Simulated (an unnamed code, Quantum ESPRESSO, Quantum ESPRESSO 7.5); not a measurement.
# Rh(100), 3 layers, 2×2 cell, S on a bridge site: simulated STM images

What would a tunnelling microscope show on Rh(100), 3 layers, 2×2 cell, S on a bridge site at either bias?

Calculated with Quantum ESPRESSO 7.5; plane-wave DFT, PBE, GBRV ultrasoft pseudopotentials (geometry and cross-check by the unnamed code with PAW datasets; geometry under PBE).

### Step 1. The starting structure

The cell holds 13 atoms: 12 Rh and 1 S. Cell: a = 5.374 Å, b = 5.374 Å, c = 20.800 Å, α = 90.0°, β = 90.0°, γ = 90.0°. It derives from Rh. Vacuum lies along c.

### Step 2. Relaxation with the unnamed code

The geometry comes first, from a plane-wave PAW code, so that the later runs on this slab share one structure.

File input.yaml:

```yaml
crystal:
  lattice:
    - [5.374011537, 0.0, 0.0]
    - [0.0, 5.374011537, 0.0]
    - [0.0, 0.0, 20.8]
  atoms:
    - { symbol: Rh, position: [0.0, 0.0, 0.3605769231] }
    - { symbol: Rh, position: [0.0, 0.5, 0.3605769231] }
    - { symbol: Rh, position: [0.5, 0.0, 0.3605769231] }
    - { symbol: Rh, position: [0.5, 0.5, 0.3605769231] }
    - { symbol: Rh, position: [0.25, 0.25, 0.4519230769] }
    - { symbol: Rh, position: [0.25, 0.75, 0.4519230769] }
    - { symbol: Rh, position: [0.75, 0.25, 0.4519230769] }
    - { symbol: Rh, position: [0.75, 0.75, 0.4519230769] }
    - { symbol: Rh, position: [0.0, 0.0, 0.5432692308] }
    - { symbol: Rh, position: [0.0, 0.5, 0.5432692308] }
    - { symbol: Rh, position: [0.5, 0.0, 0.5432692308] }
    - { symbol: Rh, position: [0.5, 0.5, 0.5432692308] }
    - { symbol: S, position: [0.25, 0.0, 0.6429161203] }
kpoints:
  mp_grid: { grid: [4, 4, 1] }
hamiltonian:
  xc: pbe
scf:
  occupations: { method: fermi_dirac, width: 0.05 }
  convergence: { dr2_threshold: 1.0e-08 }
relax:
  f_tol: 0.02
  constraints: [{ sites: [0, 1, 2, 3] }]
output:
  write_potential: true
  write_density: true
  volumetric_format: npy
```

Started as:

```
$ dft run input.yaml --threads 4 --pin off --max-ram 8192MiB --backend cpu --events-out ev --progress --plain --runs-dir out
```

Numbers of over 12 decimals in the logs are rounded to 6 here.

Output:

```text
Engine: dft, aarch64-unknown-linux-gnu
Pseudopotentials: kind: paw
Pseudopotential: Rh, paw, valence charge 17, recommended cutoff 420 eV (normal), Rh.paw
Pseudopotential: S, paw, valence charge 6, recommended cutoff 420 eV (normal), S.paw
Functional definition: PBE
  parameter kappa = 0.804
  parameter beta = 0.066725
  exchange = pbe_x(kappa = kappa, mu = beta*pi^2/3)
  correlation = pbe_c(beta = beta)
Crystal: 13 atoms, lattice volume = 600.704 Å³
Basis set: ecut = 420 eV, 11653 PW (Γ), exchange–correlation on 72×72×288 points (8 copies of the dense FFT grid, shifted against one another)
Bands: 126, of which v1, the nominal top of the filled ones, is band 105 counted from 1 (104 counted from 0)
Symmetry: 4 space group operations
Space group: Pmm2 (ITA 25), of the structure as read, at distance tolerance 8.4e-5 Å
k-points: 9 of 16
Non-local potential: Rh, projectors of the file, l = 0: 3, l = 1: 2, l = 2: 2, l = 3: 1
Non-local potential: S, projectors of the file, l = 0: 2, l = 1: 2, l = 2: 2
PAW form: soft (Blöchl's): semilocal exchange-correlation on the pseudo side does not see the compensation charge
PAW one-centre angular grid: Rh, 590 points (default); XC on 64 Gauss nodes
PAW one-centre angular grid: S, 110 points (default); XC on 64 Gauss nodes
Initial density: superposition of atomic densities (neutral atoms: chi_scale 0, normalization atom), corrected by the library's trained network
Initial wavefunctions: pseudopotential atomic-orbital guess
Functional: x = pbe(κ = 0.804, μ = 0.219515), c = pbe(β = 0.066725)
SCF iter   1: F=—  HF=-77729.635339 eV  |F-HF|=—  |Δ(HF+E_count)|=         —  Δρ=9.29e-3  dr2=1.93e0  ethr=1.77e-3  ⟨swp⟩=8.6  Hψ=4835  notcnv=0  defer=16
preconditioner: auto → LDOS  [metal: Δε(μ)=0.026 eV  Ē_g=5.043 eV  σ=0.050 eV  W_gap=0.13  n_scr=110 (ndim 8)  ℏωp=16.2 eV  f_vac=0.612  D(μ)=19.92/eV (n_scr^D=140)  β→1.0]
SCF iter   2: F=—  HF=-77729.601003 eV  |F-HF|=—  |Δ(HF+E_count)|=   3.43e-2  Δρ=5.95e-3  dr2=3.91e-1  ethr=9.19e-4  ⟨swp⟩=2.2  Hψ=1416  notcnv=0  defer=34
SCF iter   3: F=—  HF=-77729.588641 eV  |F-HF|=—  |Δ(HF+E_count)|=   1.24e-2  Δρ=2.06e-3  dr2=1.31e-1  ethr=1.86e-4  ⟨swp⟩=2.2  Hψ=1596  notcnv=0  defer=34
SCF iter   4: F=—  HF=-77729.586645 eV  |F-HF|=—  |Δ(HF+E_count)|=   2.00e-3  Δρ=8.53e-4  dr2=9.19e-3  ethr=6.26e-5  ⟨swp⟩=1.3  Hψ=1108  notcnv=0  defer=34
SCF iter   5: F=—  HF=-77729.586743 eV  |F-HF|=—  |Δ(HF+E_count)|=   9.82e-5  Δρ=2.66e-4  dr2=9.79e-4  ethr=4.38e-6  ⟨swp⟩=2.0  Hψ=1587  notcnv=0  defer=34
SCF iter   6: F=—  HF=-77729.586902 eV  |F-HF|=—  |Δ(HF+E_count)|=   1.59e-4  Δρ=1.07e-4  dr2=1.69e-4  ethr=4.66e-7  ⟨swp⟩=2.2  Hψ=1652  notcnv=0  defer=34
SCF iter   7: F=—  HF=-77729.586883 eV  |F-HF|=—  |Δ(HF+E_count)|=   1.93e-5  Δρ=3.70e-5  dr2=1.51e-5  ethr=8.03e-8  ⟨swp⟩=2.0  Hψ=1655  notcnv=0  defer=34
SCF iter   8: F=—  HF=-77729.587006 eV  |F-HF|=—  |Δ(HF+E_count)|=   1.23e-4  Δρ=1.50e-5  dr2=2.89e-6  ethr=7.18e-9  ⟨swp⟩=2.0  Hψ=1622  notcnv=0  defer=34
SCF iter   9: F=—  HF=-77729.587007 eV  |F-HF|=—  |Δ(HF+E_count)|=   1.77e-6  Δρ=5.55e-6  dr2=3.02e-7  ethr=1.38e-9  ⟨swp⟩=2.0  Hψ=1612  notcnv=0  defer=34
SCF iter  10: F=—  HF=-77729.587008 eV  |F-HF|=—  |Δ(HF+E_count)|=   2.38e-7  Δρ=2.15e-6  dr2=4.11e-8  ethr=1.44e-10  ⟨swp⟩=2.9  Hψ=1856  notcnv=0  defer=34
SCF iter  11: F=-77729.587008 eV  HF=-77729.587008 eV  |F-HF|=8.02e-8  |Δ(HF+E_count)|=   1.60e-8  Δρ=8.83e-7  dr2=7.76e-9  ethr=4.76e-12  ⟨swp⟩=9.3  Hψ=7652  notcnv=0
SCF 1 converged in 11 iterations: F = -77729.587008 eV  dr2 = 7.76e-9
  greatest PAW one-centre occupation: 1.000 electrons in one spin orbital (limit 2), on the Rh atom at site 7 (counted from 0), in its partial waves of l = 0
relax step   1: F+E_penalty+E_count = -77729.58700783 eV  Δ(F+E_penalty+E_count) = +0.000e0 eV  max|allowed force component| = 2.833e0 eV/Å  Δτ_max = 0.0000 Å  (11 SCF iters, accepted)
Initial density: handed on by an earlier stage of this run
Initial wavefunctions: those handed on with the density
iter 1 solved again at ethr=3.04e-4 eV; its pass at ethr=3.10e-3 eV (dr2=6.38e-1 eV) is discarded
SCF iter   1: F=—  HF=-77730.094811 eV  |F-HF|=—  |Δ(HF+E_count)|=         —  Δρ=5.66e-3  dr2=6.03e-1  ethr=3.04e-4  ⟨swp⟩=2.0  Hψ=4131  notcnv=0  defer=40
preconditioner: auto → LDOS  [metal: Δε(μ)=0.005 eV  Ē_g=5.175 eV  σ=0.050 eV  W_gap=0.03  n_scr=110 (ndim 8)  ℏωp=16.2 eV  f_vac=0.617  D(μ)=18.86/eV (n_scr^D=122)  β→1.0]
SCF iter   2: F=—  HF=-77730.066385 eV  |F-HF|=—  |Δ(HF+E_count)|=   2.84e-2  Δρ=3.03e-3  dr2=5.63e-2  ethr=2.87e-4  ⟨swp⟩=2.2  Hψ=1758  notcnv=0  defer=40
SCF iter   3: F=—  HF=-77730.062875 eV  |F-HF|=—  |Δ(HF+E_count)|=   3.51e-3  Δρ=1.77e-3  dr2=2.56e-2  ethr=2.68e-5  ⟨swp⟩=2.6  Hψ=2085  notcnv=0  defer=40
SCF iter   4: F=—  HF=-77730.056927 eV  |F-HF|=—  |Δ(HF+E_count)|=   5.95e-3  Δρ=5.03e-4  dr2=1.77e-3  ethr=1.22e-5  ⟨swp⟩=3.0  Hψ=1771  notcnv=0  defer=40
SCF iter   5: F=—  HF=-77730.056654 eV  |F-HF|=—  |Δ(HF+E_count)|=   2.73e-4  Δρ=1.57e-4  dr2=2.73e-4  ethr=8.42e-7  ⟨swp⟩=2.4  Hψ=1865  notcnv=0  defer=40
SCF iter   6: F=—  HF=-77730.056683 eV  |F-HF|=—  |Δ(HF+E_count)|=   2.94e-5  Δρ=5.79e-5  dr2=2.76e-5  ethr=1.30e-7  ⟨swp⟩=2.1  Hψ=1691  notcnv=0  defer=40
SCF iter   7: F=—  HF=-77730.056125 eV  |F-HF|=—  |Δ(HF+E_count)|=   5.59e-4  Δρ=2.01e-5  dr2=3.81e-6  ethr=1.32e-8  ⟨swp⟩=2.1  Hψ=1639  notcnv=0  defer=40
SCF iter   8: F=—  HF=-77730.056843 eV  |F-HF|=—  |Δ(HF+E_count)|=   7.19e-4  Δρ=7.24e-6  dr2=4.85e-7  ethr=1.81e-9  ⟨swp⟩=2.0  Hψ=1645  notcnv=0  defer=40
SCF iter   9: F=—  HF=-77730.056845 eV  |F-HF|=—  |Δ(HF+E_count)|=   1.50e-6  Δρ=2.58e-6  dr2=4.63e-8  ethr=2.31e-10  ⟨swp⟩=2.1  Hψ=1612  notcnv=0  defer=40
SCF iter  10: F=—  HF=-77730.056845 eV  |F-HF|=—  |Δ(HF+E_count)|=   2.50e-7  Δρ=1.05e-6  dr2=1.60e-8  ethr=4.76e-12  ⟨swp⟩=10.0  Hψ=8012  notcnv=0
SCF iter  11: F=-77730.056845 eV  HF=-77730.056845 eV  |F-HF|=3.71e-8  |Δ(HF+E_count)|=   2.32e-8  Δρ=4.32e-7  dr2=1.90e-9  ethr=4.76e-12  ⟨swp⟩=8.6  Hψ=6962  notcnv=0
SCF 2 converged in 11 iterations: F = -77730.056845 eV  dr2 = 1.90e-9
relax step   2: F+E_penalty+E_count = -77730.05684492 eV  Δ(F+E_penalty+E_count) = -4.698e-1 eV  max|allowed force component| = 1.363e0 eV/Å  Δτ_max = 0.1947 Å  (11 SCF iters, accepted)
iter 1 solved again at ethr=3.88e-4 eV; its pass at ethr=3.10e-3 eV (dr2=8.15e-1 eV) is discarded
SCF iter   1: F=—  HF=-77730.199966 eV  |F-HF|=—  |Δ(HF+E_count)|=         —  Δρ=7.32e-3  dr2=7.15e-1  ethr=3.88e-4  ⟨swp⟩=2.0  Hψ=4194  notcnv=0  defer=41
preconditioner: auto → LDOS  [metal: Δε(μ)=0.016 eV  Ē_g=5.279 eV  σ=0.050 eV  W_gap=0.08  n_scr=110 (ndim 8)  ℏωp=16.2 eV  f_vac=0.623  D(μ)=19.63/eV (n_scr^D=140)  β→1.0]
SCF iter   2: F=—  HF=-77730.168024 eV  |F-HF|=—  |Δ(HF+E_count)|=   3.19e-2  Δρ=3.70e-3  dr2=7.50e-2  ethr=3.41e-4  ⟨swp⟩=2.0  Hψ=1754  notcnv=0  defer=41
SCF iter   3: F=—  HF=-77730.161006 eV  |F-HF|=—  |Δ(HF+E_count)|=   7.02e-3  Δρ=1.73e-3  dr2=2.06e-2  ethr=3.57e-5  ⟨swp⟩=2.3  Hψ=2083  notcnv=0  defer=41
SCF iter   4: F=—  HF=-77730.157603 eV  |F-HF|=—  |Δ(HF+E_count)|=   3.40e-3  Δρ=4.31e-4  dr2=1.66e-3  ethr=9.82e-6  ⟨swp⟩=3.0  Hψ=1692  notcnv=0  defer=41
SCF iter   5: F=—  HF=-77730.157530 eV  |F-HF|=—  |Δ(HF+E_count)|=   7.32e-5  Δρ=1.66e-4  dr2=2.46e-4  ethr=7.90e-7  ⟨swp⟩=2.8  Hψ=1918  notcnv=0  defer=41
SCF iter   6: F=—  HF=-77730.157603 eV  |F-HF|=—  |Δ(HF+E_count)|=   7.32e-5  Δρ=7.24e-5  dr2=5.69e-5  ethr=1.17e-7  ⟨swp⟩=2.1  Hψ=1616  notcnv=0  defer=41
SCF iter   7: F=—  HF=-77730.157037 eV  |F-HF|=—  |Δ(HF+E_count)|=   5.66e-4  Δρ=2.69e-5  dr2=6.58e-6  ethr=2.71e-8  ⟨swp⟩=2.0  Hψ=1584  notcnv=0  defer=41
SCF iter   8: F=—  HF=-77730.157766 eV  |F-HF|=—  |Δ(HF+E_count)|=   7.29e-4  Δρ=9.00e-6  dr2=9.78e-7  ethr=3.13e-9  ⟨swp⟩=2.0  Hψ=1623  notcnv=0  defer=41
SCF iter   9: F=—  HF=-77730.157769 eV  |F-HF|=—  |Δ(HF+E_count)|=   2.45e-6  Δρ=3.41e-6  dr2=8.04e-8  ethr=4.66e-10  ⟨swp⟩=2.0  Hψ=1567  notcnv=0  defer=41
SCF iter  10: F=—  HF=-77730.157769 eV  |F-HF|=—  |Δ(HF+E_count)|=   3.55e-7  Δρ=1.29e-6  dr2=1.15e-8  ethr=3.83e-11  ⟨swp⟩=2.0  Hψ=1555  notcnv=0  defer=41
SCF iter  11: F=-77730.157769 eV  HF=-77730.157769 eV  |F-HF|=3.12e-8  |Δ(HF+E_count)|=   5.65e-8  Δρ=5.46e-7  dr2=4.81e-9  ethr=4.76e-12  ⟨swp⟩=9.0  Hψ=7494  notcnv=0
SCF 3 converged in 11 iterations: F = -77730.157769 eV  dr2 = 4.81e-9
relax step   3: F+E_penalty+E_count = -77730.15776908 eV  Δ(F+E_penalty+E_count) = -1.009e-1 eV  max|allowed force component| = 3.102e-1 eV/Å  Δτ_max = 0.1944 Å  (11 SCF iters, accepted)
[...]
relax step   4: F+E_penalty+E_count = -77730.16485158 eV  Δ(F+E_penalty+E_count) = -7.083e-3 eV  max|allowed force component| = 4.527e-2 eV/Å  Δτ_max = 0.0357 Å  (9 SCF iters, accepted)
SCF iter   1: F=—  HF=-77730.164947 eV  |F-HF|=—  |Δ(HF+E_count)|=         —  Δρ=3.30e-4  dr2=3.27e-4  ethr=2.88e-6  ⟨swp⟩=2.1  Hψ=2038  notcnv=0  defer=41
preconditioner: auto → LDOS  [metal: Δε(μ)=0.016 eV  Ē_g=5.243 eV  σ=0.050 eV  W_gap=0.08  n_scr=110 (ndim 8)  ℏωp=16.2 eV  f_vac=0.621  D(μ)=19.69/eV (n_scr^D=140)  β→1.0]
SCF iter   2: F=—  HF=-77730.164900 eV  |F-HF|=—  |Δ(HF+E_count)|=   4.72e-5  Δρ=1.39e-4  dr2=6.01e-5  ethr=1.56e-7  ⟨swp⟩=2.0  Hψ=2215  notcnv=0  defer=41
SCF iter   3: F=—  HF=-77730.164337 eV  |F-HF|=—  |Δ(HF+E_count)|=   5.63e-4  Δρ=5.16e-5  dr2=1.95e-5  ethr=2.86e-8  ⟨swp⟩=2.6  Hψ=2077  notcnv=0  defer=41
SCF iter   4: F=—  HF=-77730.164351 eV  |F-HF|=—  |Δ(HF+E_count)|=   1.45e-5  Δρ=2.01e-5  dr2=2.10e-6  ethr=9.30e-9  ⟨swp⟩=2.8  Hψ=1647  notcnv=0  defer=41
SCF iter   5: F=—  HF=-77730.165061 eV  |F-HF|=—  |Δ(HF+E_count)|=   7.10e-4  Δρ=5.76e-6  dr2=3.59e-7  ethr=9.99e-10  ⟨swp⟩=2.1  Hψ=1845  notcnv=0  defer=41
SCF iter   6: F=—  HF=-77730.165062 eV  |F-HF|=—  |Δ(HF+E_count)|=   1.06e-6  Δρ=2.67e-6  dr2=4.32e-8  ethr=1.71e-10  ⟨swp⟩=2.7  Hψ=1707  notcnv=0  defer=41
SCF iter   7: F=-77730.165062 eV  HF=-77730.165062 eV  |F-HF|=5.27e-8  |Δ(HF+E_count)|=   4.05e-7  Δρ=7.61e-7  dr2=3.40e-9  ethr=4.76e-12  ⟨swp⟩=9.3  Hψ=7637  notcnv=0
SCF 5 converged in 7 iterations: F = -77730.165062 eV  dr2 = 3.40e-9
relax step   5: F+E_penalty+E_count = -77730.16506238 eV  Δ(F+E_penalty+E_count) = -2.108e-4 eV  max|allowed force component| = 3.944e-3 eV/Å  Δτ_max = 0.0041 Å  (7 SCF iters, accepted)
NSCF: frozen V_eff on 9 k-points
the band table was solved once a step of the walk had ended and its energy, with any forces and stress, was formed, with the checks that follow a solve (5830 applications of the Hamiltonian). They found nothing against the state; the energy, forces and stress were not computed again (output.eigenvalues in the input reference)
WARN: The output density's exchange-correlation potential varies sharply where the density is thin. Do not read a vacuum level from v_tot or v_xc, or from such a field of the output density. On a cell that repeats whose density bears no net charge and no dipole along the vacuum's axis use v_es (v_loc + v_h of the components); under efield.dipole_correction with no amplitude use v_es + v_field, which holds any externa [...]
SCF converged after 7 iterations
Free energy (F): -77730.165062 eV
Harris-Foulkes:  -77730.165062 eV  (|F-HF|=5.27e-8)
Internal energy: -77730.007346 eV  (E = F + TS)
E sigma→0 (E₀):  -77730.086204 eV
Entropy (-TS):   -0.157717 eV (-12.132 meV/atom)
Fermi energy:    2.787539 eV
--- Per-component energies (eV) ---
  E_band       = -4974.239716
  E_kinetic    = 6976.296927
  E_local      = -270717.179152  (includes V_loc(G=0)·N_el)
  E_nonlocal   = 4299.090939
  E_hartree    = 130574.039426
  E_xc         = -2747.417818
  E_vxc        = -3412.805913  (∫ρ·V_xc dr)
  E_paw        = -43649.279360  (= ΣΔE_a)
  E_vpaw       = -3267.728925  (= ΣTr[D̂ρ^β])
  E_aug_tail   = 0.010276  (compensation charges beyond the density's cutoff)
  E_ewald      = 97534.431415
  E_smearing   = -0.157717  (= −TS)
  E_closure    = -0.000000  (closes the sum)
  Σ components = -77730.165062   (vs F -77730.165062, Δ=0.00e0)
--- Forces (eV/Å), atoms counted from 1 ---
  atom   1  Rh    -0.16661426     0.00000000     0.05595627
  atom   2  Rh    -0.01965909     0.00000000    -0.05611794
  atom   3  Rh     0.16661426     0.00000000     0.05595627
  atom   4  Rh     0.01965909     0.00000000    -0.05611794
  atom   5  Rh     0.00000000     0.00124278     0.00189486
  atom   6  Rh    -0.00000000    -0.00124278     0.00189486
  atom   7  Rh     0.00000000    -0.00394377    -0.00251386
  atom   8  Rh    -0.00000000     0.00394377    -0.00251386
  atom   9  Rh     0.00080979     0.00000000     0.00121029
  atom  10  Rh     0.00358627     0.00000000     0.00044696
  atom  11  Rh    -0.00080979     0.00000000     0.00121029
  atom  12  Rh    -0.00358627     0.00000000     0.00044696
  atom  13  S     -0.00000000     0.00000000    -0.00176595
  max |Σ_I F_I| component: 1.28e-5 eV/Å
--- Band table (eV; the first three rows and the last of 9) ---
  k-point 0: bands = [... 101 lower, 2.9225, 2.9838, 3.0170, 3.0622, 3.1299, 3.2327, 3.3966, 3.4002, ... 17 higher]
  k-point 1: bands = [... 101 lower, 2.6116, 2.6227, 2.7789, 3.0065, 3.0664, 3.1126, 3.1927, 3.2662, ... 17 higher]
  k-point 2: bands = [... 101 lower, 2.2332, 2.2815, 2.3237, 2.7968, 2.8813, 2.8876, 2.9047, 3.1285, ... 17 higher]
  k-point 8: bands = [... 101 lower, 1.8273, 1.8646, 1.8809, 1.8910, 1.9949, 2.2867, 2.3214, 2.6184, ... 17 higher]
--- Relaxed structure (5 steps of the walk, 5 accepted, 0 SCFs on fresh bases) ---
  F+E_penalty+E_count = -77730.16506238 eV   max|allowed force component| = 3.944e-3 eV/Å
  atoms:
    - { symbol: Rh, position: [0.0, 0.0, 0.360577] }
    - { symbol: Rh, position: [0.0, 0.500000, 0.360577] }
    - { symbol: Rh, position: [0.500000, 0.0, 0.360577] }
    - { symbol: Rh, position: [0.500000, 0.500000, 0.360577] }
    - { symbol: Rh, position: [0.250000, 0.250169, 0.449134] }
    - { symbol: Rh, position: [0.250000, 0.749831, 0.449134] }
    - { symbol: Rh, position: [0.750000, 0.248567, 0.450909] }
    - { symbol: Rh, position: [0.750000, 0.751433, 0.450909] }
    - { symbol: Rh, position: [-0.0045987, 0.0, 0.542125] }
    - { symbol: Rh, position: [-0.000566041, 0.500000, 0.539137] }
    - { symbol: Rh, position: [0.504599, 0.0, 0.542125] }
    - { symbol: Rh, position: [0.500566, 0.500000, 0.539137] }
    - { symbol: S, position: [0.250000, 0.0, 0.625805] }
```

Wall time 73 s (4 threads of Arm Neoverse V2, shared host); peak memory 1.8 GiB.

Step by step:

```tsv
step	energy less that of the first step (eV)	largest force component (eV/Å)
1	0.0000	2.8333
2	-0.4698	1.3626
3	-0.5708	0.3102
4	-0.5778	0.0453
5	-0.5781	0.0039
```

The atoms that moved most (Å):

```tsv
atom	dx	dy	dz	length
S13	0.000	0.000	-0.356	0.356
Rh10	-0.003	0.000	-0.086	0.086
Rh12	0.003	0.000	-0.086	0.086
Rh6	0.000	-0.001	-0.058	0.058
Rh5	0.000	0.001	-0.058	0.058
Rh9	-0.025	0.000	-0.024	0.034
Rh11	0.025	0.000	-0.024	0.034
Rh7	0.000	-0.008	-0.021	0.022
```

The relaxation lowers the energy by 44 meV an atom. Held were the atoms numbered 1, 2, 3 and 4; the forces quoted are those on the free ones.

Read from the output:

| Quantity | Value |
| --- | --- |
| free energy | -77730.1651 eV |
| energy at zero smearing | -77730.0862 eV |
| smearing term TS | 0.1577 eV |
| Fermi energy | 2.788 eV |
| symmetry operations | 4 |

[end of part 1 of 4]

[Logs are printed without paths, hosts, clocks, repeated set-up lines and the standing remarks that a program may print on its own settings, such as how far it seeks lower states.]

[Hosts, paths, dates, database ids (printed as entryN), source tags and the programs' standing remarks are cut or masked in the printed files.]

[Maps of the electrostatic potential energy from the unnamed code leave out the sawtooth potential of an applied field or a dipole correction, so their vacuum need not be flat; planar profiles and work functions include it.]
